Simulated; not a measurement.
# Thickness series of a ZrB2/Be2C/TiC junction, part 6 of 6

Aim: the conductance of ZrB2/Be2C/TiC junctions as the barrier thickens. The lower electrode is ZrB2 AlB2(0001), the upper one TiC rock salt(111); the barrier is Be2C fluorite(111) (whole trilayers). In the first transport cell, after relaxation, the nearest pair of electrode and barrier is B–C at 1.84 Å, along the normal, at the lower face and C–Be at 1.81 Å, along the normal, at the upper one. All share a net of side 3.18 Å, which strains the lower electrode by +0.0 %, the upper one by +3.9 % and the barrier by +3.9 %, against typed lattice constants near PBE's. The first steps treat the bulk electrodes alone.

PBE DFT, plane waves, PAW files (the session's first sound run).

So far. Step 10 (Conductance, atomic planes in the barrier 18, gap …): G = 2.8e12 S/m² (1/G = 0.354 Ω µm²), 0.46 times the step before of this kind, a change inside the error estimates. The largest error estimate is 164 %, from the leads' potential steps. In the worse lead the potential repeats within 61 meV, which the program flags as too much for a lead, so G carries that doubt. Step 12 (Decay with thickness): From the end points alone, β = ln(2.4e+13 / 2.82e+12) / 10.33 Å = 2.14 / 10.33 Å = 0.21 Å⁻¹.

## (13) The same cell, other settings, 47 atoms

This step: PBE DFT, plane waves, PAW files; ballistic transmission by layer matching between semi-infinite leads; changed: output.transmission.de = 0.2, output.transmission.e_range = [-2, 2].

System of this step: ZrB2/Be2C/TiC. The cell holds 47 atoms: 16 B, 7 Zr, 6 Be, 11 C and 7 Ti. Its edges and angles: a = 3.180 Å, b = 3.180 Å, c = 65.145 Å, α = 90.0°, β = 90.0°, γ = 120.0°. Regions: left electrode, 23 atoms (16 B and 7 Zr); barrier, 9 atoms (6 Be and 3 C); right electrode, 15 atoms (8 C and 7 Ti). Vacuum lies along c.

This run repeats an earlier one, its twin (the spectrum run, 9 atomic planes between the electrodes), with two settings changed (output.transmission.e_range, output.transmission.de; files written aside). The setting was drawn as a possible misstep, on purpose. Where the input is shown as a difference, that is against the step before, not the twin.

input.yaml

```yaml
crystal:
  lattice:
    - [3.18, 0.0, 0.0]
    - [-1.59, 2.753960784, 0.0]
    - [0.0, 0.0, 65.1448332921]
  atoms:
    - { symbol: B, position: [0.33333333, 0.66666667, 0.1074528807] }
    - { symbol: B, position: [0.66666667, 0.33333333, 0.1074528807] }
    - { symbol: Zr, position: [0.0, 0.0, 0.1346067707] }
    - { symbol: B, position: [0.33333333, 0.66666667, 0.1617606606] }
    - { symbol: B, position: [0.66666667, 0.33333333, 0.1617606606] }
    - { symbol: Zr, position: [0.0, 0.0, 0.1889145506] }
    - { symbol: B, position: [0.33333333, 0.66666667, 0.2160684405] }
    - { symbol: B, position: [0.66666667, 0.33333333, 0.2160684405] }
    - { symbol: Zr, position: [0.0, 0.0, 0.2432223305] }
    - { symbol: B, position: [0.33333333, 0.66666667, 0.2703762204] }
    - { symbol: B, position: [0.66666667, 0.33333333, 0.2703762204] }
    - { symbol: Zr, position: [0.0, 0.0, 0.2975301104] }
    - { symbol: B, position: [0.33333333, 0.66666667, 0.3246840004] }
    - { symbol: B, position: [0.66666667, 0.33333333, 0.3246840004] }
    - { symbol: Zr, position: [0.0, 0.0, 0.3518378903] }
    - { symbol: B, position: [0.33333333, 0.66666667, 0.3789917803] }
    - { symbol: B, position: [0.66666667, 0.33333333, 0.3789917803] }
    - { symbol: Zr, position: [0.0, 0.0, 0.4061456702] }
    - { symbol: B, position: [0.33333333, 0.66666667, 0.4332995602] }
    - { symbol: B, position: [0.66666667, 0.33333333, 0.4332995602] }
    - { symbol: Zr, position: [0.0, 0.0, 0.4604534502] }
    - { symbol: B, position: [0.33333333, 0.66666667, 0.4896956996] }
    - { symbol: B, position: [0.66666667, 0.33333333, 0.483726022] }
    - { symbol: Be, position: [0.0, 0.0, 0.5090444648] }
    - { symbol: C, position: [0.33333333, 0.66666667, 0.5179107615] }
    - { symbol: Be, position: [0.66666667, 0.33333333, 0.5288755898] }
    - { symbol: Be, position: [0.33333333, 0.66666667, 0.5490647221] }
    - { symbol: C, position: [0.66666667, 0.33333333, 0.5564297458] }
    - { symbol: Be, position: [0.0, 0.0, 0.5678953315] }
    - { symbol: Be, position: [0.66666667, 0.33333333, 0.5887013089] }
    - { symbol: C, position: [0.0, 0.0, 0.5952110766] }
    - { symbol: Be, position: [0.33333333, 0.66666667, 0.6082531131] }
    - { symbol: C, position: [0.33333333, 0.66666667, 0.6360240305] }
    - { symbol: Ti, position: [0.66666667, 0.33333333, 0.6484393224] }
    - { symbol: C, position: [0.0, 0.0, 0.6672168452] }
    - { symbol: Ti, position: [0.33333333, 0.66666667, 0.685994368] }
    - { symbol: C, position: [0.66666667, 0.33333333, 0.7047718909] }
    - { symbol: Ti, position: [0.0, 0.0, 0.7235494137] }
    - { symbol: C, position: [0.33333333, 0.66666667, 0.7423269366] }
    - { symbol: Ti, position: [0.66666667, 0.33333333, 0.7611044594] }
    - { symbol: C, position: [0.0, 0.0, 0.7798819823] }
    - { symbol: Ti, position: [0.33333333, 0.66666667, 0.7986595051] }
    - { symbol: C, position: [0.66666667, 0.33333333, 0.8174370279] }
    - { symbol: Ti, position: [0.0, 0.0, 0.8362145508] }
    - { symbol: C, position: [0.33333333, 0.66666667, 0.8549920736] }
    - { symbol: Ti, position: [0.66666667, 0.33333333, 0.8737695965] }
    - { symbol: C, position: [0.0, 0.0, 0.8925471193] }
kpoints:
  mp_grid: { grid: [12, 12, 1] }
scf:
  occupations: { method: fermi_dirac, width: 0.1 }
  max_iter: 150
hamiltonian:
  xc: pbe
output:
  transmission:
    kmesh: [12, 12]
    e_range: [-2, 2]
    de: 0.2
    leads: [[9, 12], [39, 41]]
  dos: { projected: true, e_range: [-6, 5], de: 0.05 }
  write_potential: true
  write_density: true
  volumetric_format: npy
```

On the command line:

```bash
$ dft run input.yaml --threads 4 --pin off --max-ram 10240MiB --backend cpu --events-out ev --progress --plain --runs-dir out
```

Numbers of over 12 decimals in the logs are rounded to 6 here.

Output:

```text
[...]
Crystal: 47 atoms, lattice volume = 570.512 Å³
Basis set: ecut = 420 eV, 11197 PW (Γ)
Bands: 183, of which v1, the nominal top of the filled ones, is band 136 counted from 1 (135 counted from 0)
Symmetry: 6 space group operations
[...]
k-points: 19 of 144 (time reversal used)
[...]
SCF iter   1: F=—  HF=-52619.297158 eV  |F-HF|=—  |Δ(HF+E_count)|=         —  Δρ=1.30e-2  dr2=1.70e2  ethr=1.77e-3  ⟨swp⟩=9.3  Hψ=18311  notcnv=0  defer=118
[...]
SCF iter  11: F=-52618.827020 eV  HF=-52618.827021 eV  |F-HF|=3.20e-8  |Δ(HF+E_count)|=   1.26e-8  Δρ=1.08e-6  dr2=3.74e-8  ethr=3.68e-11  ⟨swp⟩=19.6  Hψ=13020  notcnv=0
SCF 1 converged in 11 iterations: F = -52618.827020 eV  dr2 = 3.74e-8
[...]
transmission: 97 of 969 steps passed
transmission: 194 of 969 steps passed
[...]
transmission: 969 of 969 steps passed
[...]
SCF converged after 11 iterations
Free energy (F): -52618.827020 eV
[...]
Internal energy: -52618.381915 eV  (E = F + TS)
E sigma→0 (E₀):  -52618.604467 eV
Entropy (-TS):   -0.445106 eV (-9.470 meV/atom)
Fermi energy:    9.540581 eV
[...]
--- Band table (eV; the first three rows and the last of 19) ---
  k-point 0: bands = [... 132 lower, 9.9965, 10.0522, 10.2204, 10.2204, 10.2706, 10.3688, 10.3688, 10.4720, ... 43 higher]
  k-point 1: bands = [... 132 lower, 9.8450, 9.8873, 9.9011, 10.0509, 10.3431, 10.3674, 10.4590, 10.5174, ... 43 higher]
  k-point 2: bands = [... 132 lower, 9.3305, 9.5230, 9.6150, 9.6762, 9.9171, 10.0577, 10.2370, 10.4353, ... 43 higher]
  k-point 18: bands = [... 132 lower, 8.6165, 8.8184, 8.9264, 9.2471, 9.3847, 9.8358, 9.8358, 11.0496, ... 43 higher]
--- Transmission ---
  basis      : 85 plane waves across, 51 finite elements along
  points     : 19, standing for a mesh of 12 x 12
[...]
channels       : 3.402778e-1 a spin
[...]
slowest decay  : 0.1125 /Å at (0.2500, 0.1667)
[...]
channels       : 4.791667e-1 a spin
[...]
slowest decay  : 0.0663 /Å at (0.4167, 0.0000)
  junction   : crystal 0 to crystal 1, 20.97 to 49.50 Å
    transmission   : 1.878225e-2 a spin
[...]
```

Wall time 2.7 min (4 threads of Arm Neoverse V2, shared host); peak memory 3.7 GiB.

This number moved little. The transmission at the Fermi level, both spins, is 0.0376 against 0.0376 in the twin: no change within 1 %.

Side by side:

| quantity | this run | sound run | difference |
| --- | --- | --- | --- |
| transmission at the Fermi level (a spin, zone mean) | 0.018782 | 0.018782 | 6.5e-7 |

## (14) A check of the settings, 44 atoms

This step: PBE DFT, plane waves, PAW files; ballistic transmission by layer matching between semi-infinite leads; changed: output.transmission.e_range = [-80, 80], output.transmission.de = 5.

System of this step: ZrB2/Be2C/TiC. The cell holds 44 atoms: 16 B, 7 Zr, 4 Be, 10 C and 7 Ti. Its edges and angles: a = 3.180 Å, b = 3.180 Å, c = 62.563 Å, α = 90.0°, β = 90.0°, γ = 120.0°. Regions: left electrode, 23 atoms (16 B and 7 Zr); barrier, 6 atoms (4 Be and 2 C); right electrode, 15 atoms (8 C and 7 Ti). Vacuum lies along c.

This run repeats an earlier one, its twin (the conductance run, 6 atomic planes between the electrodes), with two settings changed (output.transmission.e_range, output.transmission.de; files written aside). The setting was drawn as a possible misstep, on purpose. Where the input is shown as a difference, that is against the step before, not the twin.

input.yaml

```yaml
crystal:
  lattice:
    - [3.18, 0.0, 0.0]
    - [-1.59, 2.753960784, 0.0]
    - [0.0, 0.0, 62.5627144514]
  atoms:
    - { symbol: B, position: [0.33333333, 0.66666667, 0.1118877284] }
    - { symbol: B, position: [0.66666667, 0.33333333, 0.1118877284] }
    - { symbol: Zr, position: [0.0, 0.0, 0.1401623269] }
    - { symbol: B, position: [0.33333333, 0.66666667, 0.1684369254] }
    - { symbol: B, position: [0.66666667, 0.33333333, 0.1684369254] }
    - { symbol: Zr, position: [0.0, 0.0, 0.196711524] }
    - { symbol: B, position: [0.33333333, 0.66666667, 0.2249861225] }
    - { symbol: B, position: [0.66666667, 0.33333333, 0.2249861225] }
    - { symbol: Zr, position: [0.0, 0.0, 0.253260721] }
    - { symbol: B, position: [0.33333333, 0.66666667, 0.2815353196] }
    - { symbol: B, position: [0.66666667, 0.33333333, 0.2815353196] }
    - { symbol: Zr, position: [0.0, 0.0, 0.3098099181] }
    - { symbol: B, position: [0.33333333, 0.66666667, 0.3380845167] }
    - { symbol: B, position: [0.66666667, 0.33333333, 0.3380845167] }
    - { symbol: Zr, position: [0.0, 0.0, 0.3663591152] }
    - { symbol: B, position: [0.33333333, 0.66666667, 0.3946337137] }
    - { symbol: B, position: [0.66666667, 0.33333333, 0.3946337137] }
    - { symbol: Zr, position: [0.0, 0.0, 0.4229083123] }
    - { symbol: B, position: [0.33333333, 0.66666667, 0.4511829108] }
    - { symbol: B, position: [0.66666667, 0.33333333, 0.4511829108] }
    - { symbol: Zr, position: [0.0, 0.0, 0.4794575094] }
    - { symbol: B, position: [0.33333333, 0.66666667, 0.5099066592] }
    - { symbol: B, position: [0.66666667, 0.33333333, 0.5036905982] }
    - { symbol: Be, position: [0.0, 0.0, 0.530053996] }
    - { symbol: C, position: [0.33333333, 0.66666667, 0.5392862269] }
    - { symbol: Be, position: [0.66666667, 0.33333333, 0.5507036009] }
    - { symbol: Be, position: [0.33333333, 0.66666667, 0.5717259889] }
    - { symbol: C, position: [0.66666667, 0.33333333, 0.5785044309] }
    - { symbol: Be, position: [0.0, 0.0, 0.5920847446] }
    - { symbol: C, position: [0.0, 0.0, 0.6210018369] }
    - { symbol: Ti, position: [0.33333333, 0.66666667, 0.6339295387] }
    - { symbol: C, position: [0.66666667, 0.33333333, 0.6534820567] }
    - { symbol: Ti, position: [0.0, 0.0, 0.6730345746] }
    - { symbol: C, position: [0.33333333, 0.66666667, 0.6925870925] }
    - { symbol: Ti, position: [0.66666667, 0.33333333, 0.7121396104] }
    - { symbol: C, position: [0.0, 0.0, 0.7316921283] }
    - { symbol: Ti, position: [0.33333333, 0.66666667, 0.7512446462] }
    - { symbol: C, position: [0.66666667, 0.33333333, 0.7707971641] }
    - { symbol: Ti, position: [0.0, 0.0, 0.7903496821] }
    - { symbol: C, position: [0.33333333, 0.66666667, 0.8099022] }
    - { symbol: Ti, position: [0.66666667, 0.33333333, 0.8294547179] }
    - { symbol: C, position: [0.0, 0.0, 0.8490072358] }
    - { symbol: Ti, position: [0.33333333, 0.66666667, 0.8685597537] }
    - { symbol: C, position: [0.66666667, 0.33333333, 0.8881122716] }
kpoints:
  mp_grid: { grid: [12, 12, 1] }
scf:
  occupations: { method: fermi_dirac, width: 0.1 }
  max_iter: 150
hamiltonian:
  xc: pbe
output:
  transmission:
    kmesh: [30, 30]
    e_range: [-80, 80]
    de: 5
    leads: [[9, 12], [36, 38]]
```

Output:

```text
Error: inconsistent input (output.transmission.e_range, basis.ecutwfc): energies over 52 eV from the Fermi level are not served at this cutoff: ask for nearer ones, or raise it
```

Elapsed: 0.06 s, on 4 threads; peak memory 0.084 GiB.

The input was rejected at the start.

The program's message: “Error: inconsistent input (output.transmission.e_range, basis.ecutwfc): energies over 52 eV from the Fermi level are not served at this cutoff: ask for nearer ones, or raise it”

The change that led to it: output.transmission.e_range = [-80, 80] and output.transmission.de = 5.

## (15) Summary of results

| Quantity | Value |
| --- | --- |
| 1/G at 7.14 Å gap | 0.0416 Ω um² |
| 1/G at 17.5 Å gap | 0.354 Ω um² |
| decay constant β | 0.21 Å⁻¹ |

A fit of ln G against d gives β = 0.21 Å⁻¹, and step by step the slopes are 0.07, 0.18, 0.28 and 0.30 Å⁻¹. They differ by more than a fifth, so the fit is an average; how much of this is a real bend and how much error of the runs wasn't traced. At the Fermi level the layers of the barrier in the wide-window run (9 planes) hold from 0.0056 to 0.56 states an eV and atom. The program's largest error estimate on these conductances is 783 %, from the leads' potential steps, in the run that gave 2.4e13 S/m², so that value may be off by a large factor, and what is derived from it shares the doubt. In 5 of these 5 runs a lead's potential steps by more than 25 meV, which the program flags as too much. No spin-orbit coupling, phonons, disorder or image charges enter; the interfaces are ordered, one cell wide and lattice-matched by strain. Semilocal gaps are too small, which can bring a band edge of the barrier nearer to the Fermi level than it is.

[Logs are printed without paths, hosts, clocks, repeated set-up lines and the standing remarks that a program may print on its own settings, such as how far it seeks lower states.]

[Hosts, paths, dates, database ids (printed as entryN), source tags and the programs' standing remarks are cut or masked in the printed files.]
